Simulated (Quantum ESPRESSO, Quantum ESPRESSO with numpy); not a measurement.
# Carriers in HfPbS3 (invented, perovskite type), part 6 of 7

Wanted: the gap, valleys, effective masses and constant-relaxation-time transport of HfPbS3 (invented, perovskite type).

Quantum ESPRESSO 7.5; DFT PBE, scalar-relativistic, plane waves, SG15 norm-conserving pseudopotentials.

So far. Step 4 (Ground state): At this level the gap is 0.71 eV on the k-mesh of the self-consistent run, which can miss the band edges. Step 6 (Bands along a path): On this path the gap is indirect, 0.71 eV, with the valence top at R and the conduction bottom at X. The least direct gap is 0.98 eV. The relaxed cell has a = 4.970 Å (conventional setting).

## (9) Curvature at the band edges

Central differences along 13 directions give the curvature at each extremum. Two step lengths are used, which the caption names.

bands.in reads:

```
&control
  verbosity = 'high'
   calculation = 'bands'
   prefix = 'x'
   outdir = './tmp'
   pseudo_dir = './pseudo'
/
&system
  nbnd = 40
   ibrav = 0
   nat = 5
   ntyp = 3
   ecutwfc = 60.0
   occupations = 'fixed'
/
&electrons
  diago_full_acc = .true.
  diago_thr_init = 1.0d-9
   conv_thr = 1.0d-12
   mixing_beta = 0.7
   electron_maxstep = 100
/
ATOMIC_SPECIES
 Pb    207.2000  Pb.upf
 Hf    178.4900  Hf.upf
 S      32.0600  S.upf
CELL_PARAMETERS angstrom
     4.970055794    0.000000000    0.000000000
     0.000000000    4.970055794    0.000000000
     0.000000000    0.000000000    4.970055794
ATOMIC_POSITIONS crystal
 Pb     0.000000000   0.000000000   0.000000000
 Hf     0.500000000   0.500000000   0.500000000
 S      0.500000000   0.500000000   0.000000000
 S      0.500000000   0.000000000   0.500000000
 S      0.000000000   0.500000000   0.500000000
K_POINTS crystal
 212
   0.000000000  0.000000000 -0.500000000 1
   0.031640358  0.000000000 -0.500000000 1
   0.000000000  0.031640358 -0.500000000 1
   0.000000000  0.000000000 -0.468359642 1
   0.022373112  0.022373112 -0.500000000 1
   0.022373112 -0.022373112 -0.500000000 1
   0.022373112  0.000000000 -0.477626888 1
   0.022373112  0.000000000 -0.522373112 1
      [... 204 more points cut here ...]
```

Command:

```bash
$ OMP_NUM_THREADS=1 mpirun -n 4 pw.x -nk 4 -in bands.in > bands.out
```

Log:

```text
[banner, memory and clock lines left out]
Program PWSCF v.7.5

     Atomic positions and unit cell read from directory:
     ./tmp/x.save/

     Message from routine setup:
     using ibrav=0 with symmetry is DISCOURAGED, use correct ibrav instead

     G-vector sticks info

     bravais-lattice index     =            0
     lattice parameter (alat)  =       9.3920  a.u.
     unit-cell volume          =     828.4769 (a.u.)^3
     number of atoms/cell      =            5
     number of atomic types    =            3
     number of electrons       =        58.00
     number of Kohn-Sham states=           40
     kinetic-energy cutoff     =      60.0000  Ry
     charge density cutoff     =     240.0000  Ry
     Exchange-correlation= PBE
                           (   1   4   3   4   0   0   0)

     celldm(1)=   9.392044  celldm(2)=   0.000000  celldm(3)=   0.000000
     celldm(4)=   0.000000  celldm(5)=   0.000000  celldm(6)=   0.000000

     crystal axes: (cart. coord. in units of alat)
               a(1) = (   1.000000   0.000000   0.000000 )
               a(2) = (   0.000000   1.000000   0.000000 )
               a(3) = (   0.000000   0.000000   1.000000 )

     reciprocal axes: (cart. coord. in units 2 pi/alat)
               b(1) = (  1.000000  0.000000  0.000000 )
               b(2) = (  0.000000  1.000000  0.000000 )
               b(3) = (  0.000000  0.000000  1.000000 )

     PseudoPot. # 1 for Pb read from file:
     ./pseudo/Pb.upf
     Pseudo is Norm-conserving, Zval = 14.0
     Using radial grid of  602 points,  8 beta functions with:
                l(1) =   0
                l(2) =   0
                l(3) =   1
                l(4) =   1
                l(5) =   2
                l(6) =   2
                l(7) =   3
                l(8) =   3

     PseudoPot. # 2 for Hf read from file:
     ./pseudo/Hf.upf
     Pseudo is Norm-conserving, Zval = 26.0
     Using radial grid of  602 points,  8 beta functions with:
                l(1) =   0
                l(2) =   0
                l(3) =   1
                l(4) =   1
                l(5) =   2
                l(6) =   2
                l(7) =   3
                l(8) =   3

     PseudoPot. # 3 for S  read from file:
     ./pseudo/S.upf
     Pseudo is Norm-conserving, Zval =  6.0
     Using radial grid of  602 points,  4 beta functions with:
                l(1) =   0
                l(2) =   0
                l(3) =   1
                l(4) =   1

     atomic species   valence    mass     pseudopotential
     Pb               14.00   207.20000     Pb( 1.00)
     Hf               26.00   178.49000     Hf( 1.00)
     S                 6.00    32.06000     S ( 1.00)

     48 Sym. Ops., with inversion, found

   Cartesian axes

     site n.     atom                  positions (alat units)
         1        Pb     tau(   1) = (   0.0000000   0.0000000   0.0000000  )
         2        Hf     tau(   2) = (   0.5000000   0.5000000   0.5000000  )
         3        S      tau(   3) = (   0.5000000   0.5000000   0.0000000  )
         4        S      tau(   4) = (   0.5000000   0.0000000   0.5000000  )
         5        S      tau(   5) = (   0.0000000   0.5000000   0.5000000  )

   Crystallographic axes

     site n.     atom                  positions (cryst. coord.)
         1        Pb     tau(   1) = (  0.0000000  0.0000000  0.0000000  )
         2        Hf     tau(   2) = (  0.5000000  0.5000000  0.5000000  )
         3        S      tau(   3) = (  0.5000000  0.5000000  0.0000000  )
         4        S      tau(   4) = (  0.5000000  0.0000000  0.5000000  )
         5        S      tau(   5) = (  0.0000000  0.5000000  0.5000000  )

     number of k points=   212
                       cart. coord. in units 2pi/alat
        k(    1) = (   0.0000000   0.0000000  -0.5000000), wk =   0.0094340
        k(    2) = (   0.0316404   0.0000000  -0.5000000), wk =   0.0094340
        k(    3) = (   0.0000000   0.0316404  -0.5000000), wk =   0.0094340
        k(    4) = (   0.0000000   0.0000000  -0.4683596), wk =   0.0094340
        k(    5) = (   0.0223731   0.0223731  -0.5000000), wk =   0.0094340
        k(    6) = (   0.0223731  -0.0223731  -0.5000000), wk =   0.0094340
        [...]

                       cryst. coord.
        k(    1) = (   0.0000000   0.0000000  -0.5000000), wk =   0.0094340
        k(    2) = (   0.0316404   0.0000000  -0.5000000), wk =   0.0094340
        k(    3) = (   0.0000000   0.0316404  -0.5000000), wk =   0.0094340
        k(    4) = (   0.0000000   0.0000000  -0.4683596), wk =   0.0094340
        k(    5) = (   0.0223731   0.0223731  -0.5000000), wk =   0.0094340
        k(    6) = (   0.0223731  -0.0223731  -0.5000000), wk =   0.0094340
        [...]

     Dense  grid:    52035 G-vectors     FFT dimensions: (  48,  48,  48)

     Dynamical RAM for                 wfc:       3.97 MB

     Dynamical RAM for     wfc (w. buffer):       3.97 MB

     Dynamical RAM for           str. fact:       2.38 MB

     Dynamical RAM for           local pot:       0.00 MB

     Dynamical RAM for          nlocal pot:       8.73 MB

     Dynamical RAM for                qrad:       8.96 MB

     Dynamical RAM for          rho,v,vnew:       4.91 MB

     Dynamical RAM for           G-vectors:       3.37 MB

     Dynamical RAM for          h,s,v(r/c):       0.29 MB

     Dynamical RAM for          <psi|beta>:       0.05 MB

     Dynamical RAM for                 psi:       7.94 MB

     Dynamical RAM for                hpsi:       7.94 MB

     Dynamical RAM for      wfcinit/wfcrot:       7.97 MB

     The potential is recalculated from file :
     ./tmp/x.save/charge-density

     Starting wfcs are random

     Band Structure Calculation
     Davidson diagonalization with overlap

     Computing kpt #:     1  of    53 on this pool

     Computing kpt #:     2  of    53 on this pool

     Computing kpt #:     3  of    53 on this pool

     Computing kpt #:     4  of    53 on this pool

     Computing kpt #:     5  of    53 on this pool

     Computing kpt #:     6  of    53 on this pool

     Computing kpt #:     7  of    53 on this pool

     Computing kpt #:     8  of    53 on this pool

     Computing kpt #:     9  of    53 on this pool

     Computing kpt #:    10  of    53 on this pool

     Computing kpt #:    11  of    53 on this pool

     Computing kpt #:    12  of    53 on this pool

     Computing kpt #:    13  of    53 on this pool

     Computing kpt #:    14  of    53 on this pool

     Computing kpt #:    15  of    53 on this pool

     Computing kpt #:    16  of    53 on this pool

[...]
Computing kpt #:    46  of    53 on this pool

     Computing kpt #:    47  of    53 on this pool

     Computing kpt #:    48  of    53 on this pool

     Computing kpt #:    49  of    53 on this pool

     Computing kpt #:    50  of    53 on this pool

     Computing kpt #:    51  of    53 on this pool

     Computing kpt #:    52  of    53 on this pool

     Computing kpt #:    53  of    53 on this pool

     ethr =  1.00E-09,  avg # of iterations = 63.2

     End of band structure calculation

          k = 0.0000 0.0000-0.5000 (  6480 PWs)   bands (ev):

   -52.5932 -21.2620 -21.2505 -21.2505  -7.9531  -7.9480  -7.9454  -7.9454
    -7.9428  -2.8873  -2.5715  -2.4952  -2.4476  -2.4464  -2.4464  -2.4283
    -2.4283  -1.9642  -1.8849   1.5664   5.2304   6.8227   6.8227   6.8291
     6.8291   8.1303   8.3597   9.0038   9.0038  10.4574  10.6328  11.9705
    11.9705  13.1229  13.1229  13.2005  14.0377  17.4975  17.6767  18.1580

          k = 0.0316 0.0000-0.5000 (  6492 PWs)   bands (ev):

   -52.5933 -21.2620 -21.2506 -21.2505  -7.9531  -7.9480  -7.9455  -7.9454
    -7.9428  -2.8837  -2.5713  -2.4952  -2.4476  -2.4464  -2.4464  -2.4285
    -2.4283  -1.9626  -1.8838   1.5634   5.2286   6.8102   6.8124   6.8258
     6.8307   8.1503   8.3514   8.9690   8.9782  10.4820  10.6668  11.9564
    11.9777  13.1229  13.1244  13.2237  14.0651  17.5053  17.7021  18.1400

          k = 0.0000 0.0316-0.5000 (  6492 PWs)   bands (ev):

   -52.5933 -21.2620 -21.2506 -21.2505  -7.9531  -7.9480  -7.9455  -7.9454
    -7.9428  -2.8837  -2.5713  -2.4952  -2.4476  -2.4464  -2.4464  -2.4285
    -2.4283  -1.9626  -1.8838   1.5634   5.2286   6.8102   6.8124   6.8258
     6.8307   8.1503   8.3514   8.9690   8.9782  10.4820  10.6668  11.9564
    11.9777  13.1229  13.1244  13.2237  14.0651  17.5053  17.7021  18.1400

          k = 0.0000 0.0000-0.4684 (  6500 PWs)   bands (ev):

   -52.5933 -21.2618 -21.2505 -21.2505  -7.9531  -7.9481  -7.9454  -7.9454
    -7.9428  -2.8953  -2.5680  -2.4952  -2.4476  -2.4464  -2.4464  -2.4283
    -2.4283  -1.9643  -1.8848   1.5677   5.2459   6.7315   6.7315   6.9265
     6.9265   8.1339   8.3461   9.0012   9.0012  10.4833  10.6321  11.9796
    11.9796  13.0965  13.0965  13.2000  14.0364  17.4562  17.6836  17.8593

     [... levels at further points cut ...]
          k =-0.4635-0.5365-0.5365 (  6545 PWs)   bands (ev):

   -52.5932 -21.2612 -21.2612 -21.2612  -7.9502  -7.9502  -7.9502  -7.9436
    -7.9436  -2.5495  -2.5466  -2.5466  -2.4957  -2.4455  -2.4455  -2.4455
    -1.7068  -1.6852  -1.6852   1.5710   3.9594   5.2116   5.2116   5.2545
     5.8873   5.8873   9.7110   9.7110   9.7257  12.1351  12.2210  12.2210
    14.7641  14.7852  14.7852  15.9579  15.9579  15.9866  18.0357  18.7345

     XML data file, pseudopotentials, collected wavefunctions
```

Run time: 4.5 min. Hardware: 4 MPI ranks of Intel Xeon Platinum 8259CL at 2.50GHz (Skylake/Cascade Lake), shared host; peak memory 0.09 GiB; 18 min of CPU time.

This step gave:

| Quantity | Value |
| --- | --- |
| gap | 0.7113 eV |
| least direct gap at the extrema | 1.429 eV |

Principal masses from central differences at 0.008 and 0.03 1/Å; none where several bands meet, where no mass tensor could be fitted or where the gap at the point is too small for a parabola; 0.04 and 0.08 1/Å away from Γ, extrapolated to zero step, since the plane-wave count jumps with k. Band extrema:

```
      band     point      k1      k2      k3  valleys in the zone  degeneracy  E - E_VBM (eV)  direct gap there (eV)  m1 (m_e)  m2 (m_e)  m3 (m_e)  DOS mass of one valley (m_e)  conductivity mass (m_e)  non-parabolicity (1/eV)
conduction         X       0       0     0.5                    3           1          0.7113                  1.454     0.232      0.25      0.25                         0.244                    0.244                        -
conduction         Γ       0       0       0                    1           3           0.813                  1.633         -         -         -                             -                        -                        -
conduction  Γ-R 0.51  0.2537  0.2537  0.2526                    8           1          0.7673                  1.429     0.231     0.301     0.305                         0.277                    0.274                        -
   valence         R     0.5     0.5     0.5                    1           3               0                  2.497         -         -         -                             -                        -                        -
```

Cartesian directions of the cell. Directional masses, by row:

```csv
band,point,branch from the edge,offset from the edge (eV),m along 100 (m_e),m along 010 (m_e),m along 001 (m_e),m along 110 (m_e),m along 101 (m_e),m along 011 (m_e),m along 111 (m_e)
conduction,X,1,0,0.245,0.245,0.234,0.257,0.239,0.239,0.244
conduction,Γ,1,0,6.77,6.77,6.77,0.359,0.359,0.359,0.276
conduction,Γ,2,0,0.168,0.168,0.168,0.3,0.3,0.3,0.243
conduction,Γ,3,0,0.168,0.168,0.168,0.172,0.172,0.172,0.243
conduction,Γ-R 0.51,1,0,0.274,0.274,0.274,0.25,0.251,0.251,0.231
valence,R,1,0,-,-,-,1.58,1.58,1.58,1.19
valence,R,2,0,0.534,0.534,0.534,0.803,0.803,0.803,0.688
valence,R,3,0,0.534,0.534,0.534,0.534,0.534,0.534,0.688
```

The band alignment (eV, zero at the valence-band maximum):

```
                     energy (eV)
       conduction X         0.71
       conduction Γ         0.81
       conduction Γ         0.81
       conduction Γ         0.81
conduction Γ-R 0.51         0.77
          valence R         0.00
          valence R         0.00
          valence R         0.00
```

The refined gap is 0.711 eV, within a few meV of the value on the ground-state mesh. The valence top is threefold here, which spin–orbit coupling would split.

## (10) Boltzmann transport at constant relaxation time

The bands are interpolated by star functions and summed on a fine mesh. With rigid bands and one relaxation time τ, the Seebeck coefficient is free of τ and the conductivities scale with it.

This step: DFT PBE, scalar-relativistic, plane waves, SG15 norm-conserving pseudopotentials (Quantum ESPRESSO with numpy post-processing).

Numbers from this step:

```
hole density-of-states mass at 300 K     : 5.55 m_e, all valleys
electron density-of-states mass at 300 K : 0.658 m_e, all valleys; rough where light
gap used                                 : 0.7113 eV
```

[end of part 6 of 7]

[Launcher and loader lines and one remark on files are left out of these logs.]

[Logs are printed without paths, hosts, clocks, repeated set-up lines and the standing remarks that a program may print on its own settings, such as how far it seeks lower states.]

[Hosts, paths, dates, database ids (printed as entryN), source tags and the programs' standing remarks are cut or masked in the printed files.]
